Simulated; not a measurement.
Records of electronic-structure calculations.

## Lattice dynamics of Ti2NO2 monolayer

The cell holds 5 atoms: 1 N, 2 Ti and 2 O. Cell: a = 2.964 Å, b = 2.964 Å, c = 32.600 Å, α = 90.0°, β = 90.0°, γ = 120.0°. Vacuum lies along c.

```
method                                                  : DFT PBEsol, scalar-relativistic, plane waves, PAW; PAW set soft_1
program                                                 : unnamed code
settings of one run                                     : cutoff 420 eV, 20×20×1 k-mesh, 4×4×1 q-mesh, Methfessel-Paxton occupations, smearing width 0.2 eV, PAW set soft 1
cost                                                    : 5 runs, 34 min in all on 4 threads of Arm Neoverse V1, shared host (the runs of this entry)
notes                                                   : This run has no spin polarisation, although Ti can carry a moment. Values taken over the cell’s volume include its vacuum. The program’s warnings: symmetry narrowed by fft grid and vibrations at or below zero. With no gap, or one that is small against the smearing, the frequencies hang on the k mesh and the smearing, most of all near Kohn anomalies. The phonon runs are without spin polarisation, although the cell has an odd electron count. In a sheet or slab the interpolated bending branch near Γ is rough, since the rotational sum rule isn’t imposed. [rest of the remark cut]
space group after relaxation (within 0.01 Å)            : P-3m1
area per atom                                           : 1.52 Å²
electronic character                                    : no gap on this mesh
highest optical mode at the zone centre (no LO-TO term) : 666 cm⁻¹
lowest optical zone-centre mode                         : -108 cm⁻¹
lowest mode on the q mesh (acoustic modes at Γ apart)   : -225 cm⁻¹
highest frequency on the path or at a solved wavevector : 666 cm⁻¹
imaginary modes on the 4×4×1 q mesh                     : yes
```

Modes are clearly imaginary (beyond 10i cm⁻¹) at 3 of the 4 irreducible wavevectors, most at q = (0, 0.25, 0) (224.7i cm⁻¹), so this structure is not a minimum of the energy. The optical modes at Γ span -108 to 666 cm⁻¹ (negative means imaginary).

[Logs are printed without paths, hosts, clocks, repeated set-up lines and the standing remarks that a program may print on its own settings, such as how far it seeks lower states.]

[Hosts, paths, dates, database ids (printed as entryN), source tags and the programs' standing remarks are cut or masked in the printed files.]
